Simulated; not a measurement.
# Phonons of Au-Re-Au stack of (100) layers

The plan: relax Au-Re-Au stack of (100) layers, check its phonons, and, if the lattice is stable, compute its Eliashberg function and ρ(T).

Method: DFT PBE, scalar-relativistic, plane waves, PAW.

This is a report of a sequence of runs, with most program output left out.

**1. The structure**

The cell holds 3 atoms: 2 Au and 1 Re. Cell: a = 2.750 Å, b = 2.750 Å, c = 14.889 Å, α = 90.0°, β = 90.0°, γ = 90.0°. Vacuum lies along c.

**2. Rough relaxation**

The start is far from rest, so a relaxation with loose thresholds does the first part.

Contents of input.yaml:

```yaml
crystal:
  lattice:
    - [2.74983, 0.0, 0.0]
    - [0.0, 2.74983, 0.0]
    - [0.0, 0.0, 14.88884]
  atoms:
    - { symbol: Au, position: [0.0, 0.0, 0.36940419] }
    - { symbol: Re, position: [0.5, 0.5, 0.5] }
    - { symbol: Au, position: [0.0, 0.0, 0.63059581] }
  periodic: [true, true, false]
kpoints:
  mp_grid: { grid: [8, 8, 1] }
hamiltonian:
  xc: pbe
scf:
  occupations: { method: gaussian, width: 0.1 }
output:
  forces: true
  stress: true
  eigenvalues: true
relax:
  adjacent_minimum: "off"
  f_tol: 0.05
  max_steps: 80
  cell: { stress_2d_tol: 0.02 }
```

Launch:

```console
$ dft run input.yaml --threads 4 --pin off --max-ram 16384MiB --backend cpu --events-out ev --progress --plain --runs-dir out
```

It took 15 s on 4 threads of Arm Neoverse V1, shared host; peak memory 0.61 GiB; 55 s of CPU time.

The steps of the relaxation:

| step | energy less that of the first step (eV) | largest force component (eV/Å) | volume (Å³) |
| --- | --- | --- | --- |
| 1 | 0.0000 | 0.9380 | 238.78 |
| 2 | -0.0451 | 0.4675 | 244.51 |
| 3 | -0.1160 | 0.0684 | 238.78 |
| 4 | -0.1207 | 0.0371 | 236.28 |
| 5 | -0.1212 | 0.0186 | 235.76 |
| 6* | -0.1208 | 0.0187 | 235.76 |

Relaxation steps marked * repeat the geometry before them on a plane-wave basis chosen anew for their cell, so energy and pressure can jump there.

Forces are held to the 16 operations that the run works with; a distortion that breaks them can't arise in this run.

| cell as run | before | after | change |
| --- | --- | --- | --- |
| a (Å) | 2.750 | 2.732 | -0.6 % |
| b (Å) | 2.750 | 2.732 | -0.6 % |

The atoms that moved most (Å, along periodic axes as changes of fractional coordinates times the final cell, across vacuum about the mean position):

| atom | dx | dy | dz | length |
| --- | --- | --- | --- | --- |
| Au3 | 0.000 | 0.000 | 0.156 | 0.156 |
| Au1 | 0.000 | 0.000 | -0.156 | 0.156 |

Final coordinates:

```xyz
3
Lattice="2.7324 0.0000 0.0000 0.0000 2.7324 0.0000 0.0000 0.0000 31.5777" Properties=species:S:1:pos:R:3
Au    0.0000    0.0000    5.3436
Re    1.3662    1.3662    7.4444
Au    0.0000    0.0000    9.5452
```

Numbers from this step:

```
metallic on mesh  : yes
gap on the k-mesh : 0 eV
```

The relaxation ends with a largest force component of 0.019 eV/Å.

**3. Relaxing cell and atoms**

The structure is brought to rest under this functional.

Contents of input.yaml:

```yaml
crystal:
  lattice:
    - [2.7324047144, 0.0, 0.0]
    - [0.0, 2.7324047144, 0.0]
    - [0.0, 0.0, 31.577680479]
  atoms:
    - { symbol: Au, position: [0.0, 0.0, 0.1692205804] }
    - { symbol: Re, position: [0.5, 0.5, 0.2357494245] }
    - { symbol: Au, position: [0.0, 0.0, 0.3022782686] }
  periodic: [true, true, false]
kpoints:
  mp_grid: { grid: [10, 10, 1] }
hamiltonian:
  xc: pbe
scf:
  occupations: { method: gaussian, width: 0.1 }
output:
  forces: true
  stress: true
  eigenvalues: true
  write_density: true
  write_potential: true
  elf: true
  volumetric_format: npy
relax:
  adjacent_minimum: "off"
  f_tol: 0.005
  max_steps: 80
  cell: { stress_2d_tol: 0.02 }
```

It took 20 s on 4 threads; peak memory 0.63 GiB.

Relaxation path:

| step | energy less that of the first step (eV) | largest force component (eV/Å) | volume (Å³) |
| --- | --- | --- | --- |
| 1 | 0.0000 | 0.0119 | 235.76 |
| 2 | 0.0001 | 0.0445 | 236.90 |
| 3 | -0.0003 | 0.0112 | 236.49 |
| 4 | -0.0003 | 0.0045 | 236.58 |
| 5 | -0.0003 | 0.0002 | 236.79 |
| 6 | -0.0004 | 0.0002 | 236.79 |

The log counts 1 steps on a newly chosen plane-wave basis, not all of them marked here; energy and pressure can jump at such steps.

| cell as run | before | after | change |
| --- | --- | --- | --- |
| a (Å) | 2.732 | 2.738 | +0.2 % |
| b (Å) | 2.732 | 2.738 | +0.2 % |

Final coordinates:

```cif
data_structure
_symmetry_space_group_name_H-M 'P 1'
_symmetry_Int_Tables_number 1
_cell_length_a 2.7384
_cell_length_b 2.7384
_cell_length_c 31.5777
_cell_angle_alpha 90.000
_cell_angle_beta 90.000
_cell_angle_gamma 90.000
_cell_volume 236.79
loop_
_atom_site_label
_atom_site_type_symbol
_atom_site_fract_x
_atom_site_fract_y
_atom_site_fract_z
_atom_site_occupancy
Au1 Au 0.00000 0.00000 0.16941 1
Re2 Re 0.50000 0.50000 0.23575 1
Au3 Au 0.00000 0.00000 0.30209 1
```

Valence density in the ca plane at fractional y = 0.000, with atoms of Au within 0.2 Å of it. It is the smooth field of the valence electrons, not physical close to the nuclei.

Ten steps, logarithmic in the rise over the least value, from '0' (0 e/Å³) to '9' (14 e/Å³), each cell a mean:
```
00000000000257997421112368986310000000000000
00000000000136776322222247774210000000000000
00000000000123443222222234542100000000000000
00000000000012222222322222322100000000000000
00000000000012333222222223332100000000000000
00000000000125665322222246664200000000000000
00000000000147887422222368986310000000000000
00000000000258998521112379997310000000000000
```
Columns run along c (16.0 Å, from fractional 0.00 to 0.51 of the cell), rows up along a (2.7 Å). Atoms in or near the plane, at fractional coordinates: Au at (0.17, 0.00), Au at (0.30, 0.00).

Electrostatic potential energy in the ca plane at fractional y = 0.000, with atoms of Au within 0.2 Å of it. With pseudopotentials it is smooth inside the atoms' cores, unlike the true potential.

Ten even steps from '0' (-55 eV) to '9' (0 eV), each cell a mean:
```
99999999999951001689999830003799999999999999
99999999999973113799999862126899999999999999
99999999999997667898889986568999999999999999
99999999999999888998888998889999999999999999
99999999999998778998888988789999999999999999
99999999999985335899889874247999999999999999
99999999999961001689999840004899999999999999
99999999999850000589999720002799999999999999
```
Columns run along c (16.0 Å, from fractional 0.00 to 0.51 of the cell; values clipped at the 3rd and 97th percentile), rows up along a (2.7 Å). Atoms in or near the plane, at fractional coordinates: Au at (0.17, 0.00), Au at (0.30, 0.00).

ELF in the ca plane at fractional y = 0.000, with atoms of Au within 0.2 Å of it. It is the smooth field of the valence electrons, not physical close to the nuclei.

Ten even steps from '0' (0.00) to '9' (0.75), each cell a mean:
```
00000000012357887533333368986432100000000000
00000000012345765433443346765321000000000000
00000000011234443344554334443321000000000000
00000000001233333345554433333321000000000000
00000000001233333345554333333321000000000000
00000000012345654334444345654321000000000000
00000000012356886433333357876432100000000000
00000000012467997533332468987532100000000000
```
Columns run along c (16.0 Å, from fractional 0.00 to 0.51 of the cell), rows up along a (2.7 Å). Atoms in or near the plane, at fractional coordinates: Au at (0.17, 0.00), Au at (0.30, 0.00).

**4. Relaxing tightly for phonons**

Phonons are second derivatives about the minimum, so the remaining forces must be small: the thresholds are tightened.

input.yaml, the sections that differ from step 3:

```yaml
crystal:
  lattice:
    - [2.7383637838, 0.0, 0.0]
    - [0.0, 2.7383637838, 0.0]
    - [0.0, 0.0, 31.577680479]
  atoms:
    - { symbol: Au, position: [0.0, 0.0, 0.1694129425] }
    - { symbol: Re, position: [0.5, 0.5, 0.2357494245] }
    - { symbol: Au, position: [0.0, 0.0, 0.3020859065] }
  periodic: [true, true, false]
kpoints:
  mp_grid: { grid: [9, 9, 1] }
scf:
  occupations: { method: methfessel_paxton, width: 0.2 }
relax:
  adjacent_minimum: "off"
  f_tol: 0.001
  max_steps: 60
  cell: { stress_2d_tol: 0.002 }
# hamiltonian, output: as in step 3
```

The job ended after 18 s (4 threads; peak memory 0.62 GiB; 65 s of CPU time).

The steps of the relaxation:

| step | energy less that of the first step (eV) | largest force component (eV/Å) | volume (Å³) |
| --- | --- | --- | --- |
| 1 | 0.0000 | 0.0175 | 236.79 |
| 2 | -0.0003 | 0.0748 | 234.82 |
| 3 | -0.0012 | 0.0186 | 235.53 |
| 4 | -0.0013 | 0.0081 | 235.37 |
| 5 | -0.0014 | 0.0005 | 235.08 |
| 6 | -0.0014 | 0.0000 | 235.06 |
| 7 | -0.0011 | 0.0000 | 235.06 |

The log counts 1 steps on a newly chosen plane-wave basis, not all of them marked here; energy and pressure can jump at such steps.

| cell as run | before | after | change |
| --- | --- | --- | --- |
| a (Å) | 2.738 | 2.728 | -0.4 % |
| b (Å) | 2.738 | 2.728 | -0.4 % |

The atoms that moved most (Å, along periodic axes as changes of fractional coordinates times the final cell, across vacuum about the mean position):

| atom | dx | dy | dz | length |
| --- | --- | --- | --- | --- |
| Au1 | 0.000 | 0.000 | -0.010 | 0.010 |
| Au3 | 0.000 | 0.000 | 0.010 | 0.010 |

The relaxed structure:

```cif
data_structure
_symmetry_space_group_name_H-M 'P 1'
_symmetry_Int_Tables_number 1
_cell_length_a 2.7283
_cell_length_b 2.7283
_cell_length_c 31.5777
_cell_angle_alpha 90.000
_cell_angle_beta 90.000
_cell_angle_gamma 90.000
_cell_volume 235.06
loop_
_atom_site_label
_atom_site_type_symbol
_atom_site_fract_x
_atom_site_fract_y
_atom_site_fract_z
_atom_site_occupancy
Au1 Au 0.00000 0.00000 0.16908 1
Re2 Re 0.50000 0.50000 0.23575 1
Au3 Au 0.00000 0.00000 0.30242 1
```

Valence density in the ca plane at fractional y = 1.000, with atoms of Au within 0.2 Å of it. It is the smooth field of the valence electrons, not physical close to the nuclei.

Values in e/Å³, 5 rows by 16 columns, each cell a mean:
```
 0  0  0  0  2  8  1  0  1  8  2  0  0  0  0  0
 0  0  0  0  0  1  0  0  0  1  0  0  0  0  0  0
 0  0  0  0  0  0  0  0  0  0  0  0  0  0  0  0
 0  0  0  0  1  3  1  0  0  3  1  0  0  0  0  0
 0  0  0  0  2 10  1  0  1 10  3  0  0  0  0  0
```
Columns run along c (16.0 Å, from fractional 0.00 to 0.51 of the cell), rows up along a (2.7 Å). Atoms in or near the plane, at fractional coordinates: Au at (0.17, 0.00), Au at (0.30, 0.00).

Electrostatic potential energy in the ca plane at fractional y = 1.000, with atoms of Au within 0.2 Å of it. With pseudopotentials it is smooth inside the atoms' cores, unlike the true potential.

Ten even steps from '0' (-55 eV) to '9' (0 eV), each cell a mean:
```
99999999999851001689999830003799999999999999
99999999999973114799999862125899999999999999
99999999999987667898888986568999999999999999
99999999999999888998888998889999999999999999
99999999999998778998888988788999999999999999
99999999999985335899889874237999999999999999
99999999999961001689999840004899999999999999
99999999999850000589999720002799999999999999
```
Columns run along c (16.0 Å, from fractional 0.00 to 0.51 of the cell; values clipped at the 3rd and 97th percentile), rows up along a (2.7 Å). Atoms in or near the plane, at fractional coordinates: Au at (0.17, 0.00), Au at (0.30, 0.00).

ELF in the ca plane at fractional y = 1.000, with atoms of Au within 0.2 Å of it. It is the smooth field of the valence electrons, not physical close to the nuclei.

Ten even steps from '0' (0.00) to '9' (0.74), each cell a mean:
```
00000000012457887433333367986432100000000000
00000000012346765433443346765321000000000000
00000000011234443344544334443321000000000000
00000000001233333345554433333321000000000000
00000000001233333344554333333321000000000000
00000000012345654334444345654321000000000000
00000000012356886433433357876432100000000000
00000000012467997533332368987532100000000000
```
Columns run along c (16.0 Å, from fractional 0.00 to 0.51 of the cell), rows up along a (2.7 Å). Atoms in or near the plane, at fractional coordinates: Au at (0.17, 0.00), Au at (0.30, 0.00).

The relaxation ends with a largest force component of 3.3e-5 eV/Å.

**5. Phonons: q 2×2×1, k 6×6×1**

Before any scattering is computed, the phonons show whether the structure is a minimum.

Contents of input.yaml:

```yaml
crystal:
  lattice:
    - [2.7283325482, 0.0, 0.0]
    - [0.0, 2.7283325482, 0.0]
    - [0.0, 0.0, 31.577680479]
  atoms:
    - { symbol: Au, position: [0.0, 0.0, 0.169081167] }
    - { symbol: Re, position: [0.5, 0.5, 0.2357494245] }
    - { symbol: Au, position: [0.0, 0.0, 0.302417682] }
  periodic: [true, true, false]
kpoints:
  mp_grid: { grid: [6, 6, 1] }
hamiltonian:
  xc: pbe
scf:
  occupations: { method: methfessel_paxton, width: 0.2 }
output:
  eigenvalues: true
phonons:
  method: dfpt
  qmesh: [2, 2, 1]
  temperatures: { t_max: 1000, t_step: 50 }
  qpath:
    path: [[0.0, 0.0, 0.0], [0.0, 0.5, 0.0], [0.5, 0.5, 0.0], [0.0, 0.0, 0.0]]
    npoints: 10
```

Run time: 92 s. Hardware: 4 threads; peak memory 0.93 GiB; 5.8 min of CPU time.

Numbers from this step:

```yaml
share_of_imaginary_modes_in_the_plain_interpolation_between_solved_wavevectors: 0.1431
highest_frequency_solved_or_plainly_interpolated: 177.6 cm⁻¹
```

Solved on the 2×2×1 mesh alone; all other wavevectors are interpolated. The phonon branches at the labelled points (cm⁻¹):

| point | branch 1 | branch 2 | branch 3 | branch 4 | branch 5 | branch 6 | branch 7 | branch 8 | branch 9 |
| --- | --- | --- | --- | --- | --- | --- | --- | --- | --- |
| Γ | 0 | 0 | 0 | 55 | 55 | 90 | 95 | 95 | 142 |
| halfway | -66 | 34 | 37 | 50 | 91 | 108 | 111 | 130 | 142 |
| X | -103 | 43 | 58 | 72 | 82 | 86 | 114 | 171 | 178 |
| halfway | -85 | 36 | 47 | 75 | 102 | 116 | 129 | 168 | 170 |
| M | -52 | -45 | -45 | 61 | 91 | 159 | 159 | 168 | 168 |
| halfway | -58 | 13 | 26 | 96 | 112 | 122 | 126 | 132 | 133 |
| Γ | 0 | 0 | 0 | 55 | 55 | 90 | 95 | 95 | 142 |

Lowest modes at the softest wavevector of the mesh. Modes at q = (0.500, 0.000, 0.000), with each element's share of the kinetic energy (negative means imaginary):

| mode | frequency (cm⁻¹) | Au % | Re % |
| --- | --- | --- | --- |
| 1 | -103.2 | 28 | 72 |
| 2 | 43.2 | 100 | 0 |
| 3 | 58.0 | 100 | 0 |
| 4 | 71.5 | 8 | 92 |
| 5 | 82.0 | 0 | 100 |
| 6 | 86.4 | 100 | 0 |

Displacements in mode 1 (-103.2 cm⁻¹), the largest set to 1, in the home cell:
```
Au1  0.00  0.00  0.43
Re2  1.00  0.00  0.00
Au3  0.00  0.00 -0.43
```

Displacements in mode 6 (86.4 cm⁻¹), the largest set to 1, in the home cell:
```
Au1 0.00 0.00 1.00
Re2 0.00 0.00 0.00
Au3 0.00 0.00 1.00
```

Among the solved wavevectors the lowest mode, translations apart, is -103 cm⁻¹, imaginary.

**6. Phonons: q 3×3×1, k 9×9×1**

An imaginary mode on so few k-points may come from the sampling, so the phonons are repeated with another q and k mesh.

Edit input.yaml of step 5 so:

```diff
@@ -11,3 +11,3 @@
 kpoints:
-  mp_grid: { grid: [6, 6, 1] }
+  mp_grid: { grid: [9, 9, 1] }
 hamiltonian:
@@ -20,3 +20,3 @@
   method: dfpt
-  qmesh: [2, 2, 1]
+  qmesh: [3, 3, 1]
   temperatures: { t_max: 1000, t_step: 50 }
```

Elapsed: 4.1 min, on 4 threads; peak memory 1.7 GiB.

This step gave:

- share of imaginary modes in the plain interpolation between solved wavevectors: 0.0383
- highest frequency, solved or plainly interpolated: 179.5 cm⁻¹

[end of part 1 of 2]

[Logs are printed without paths, hosts, clocks, repeated set-up lines and the standing remarks that a program may print on its own settings, such as how far it seeks lower states.]

[Hosts, paths, dates, database ids (printed as entryN), source tags and the programs' standing remarks are cut or masked in the printed files.]
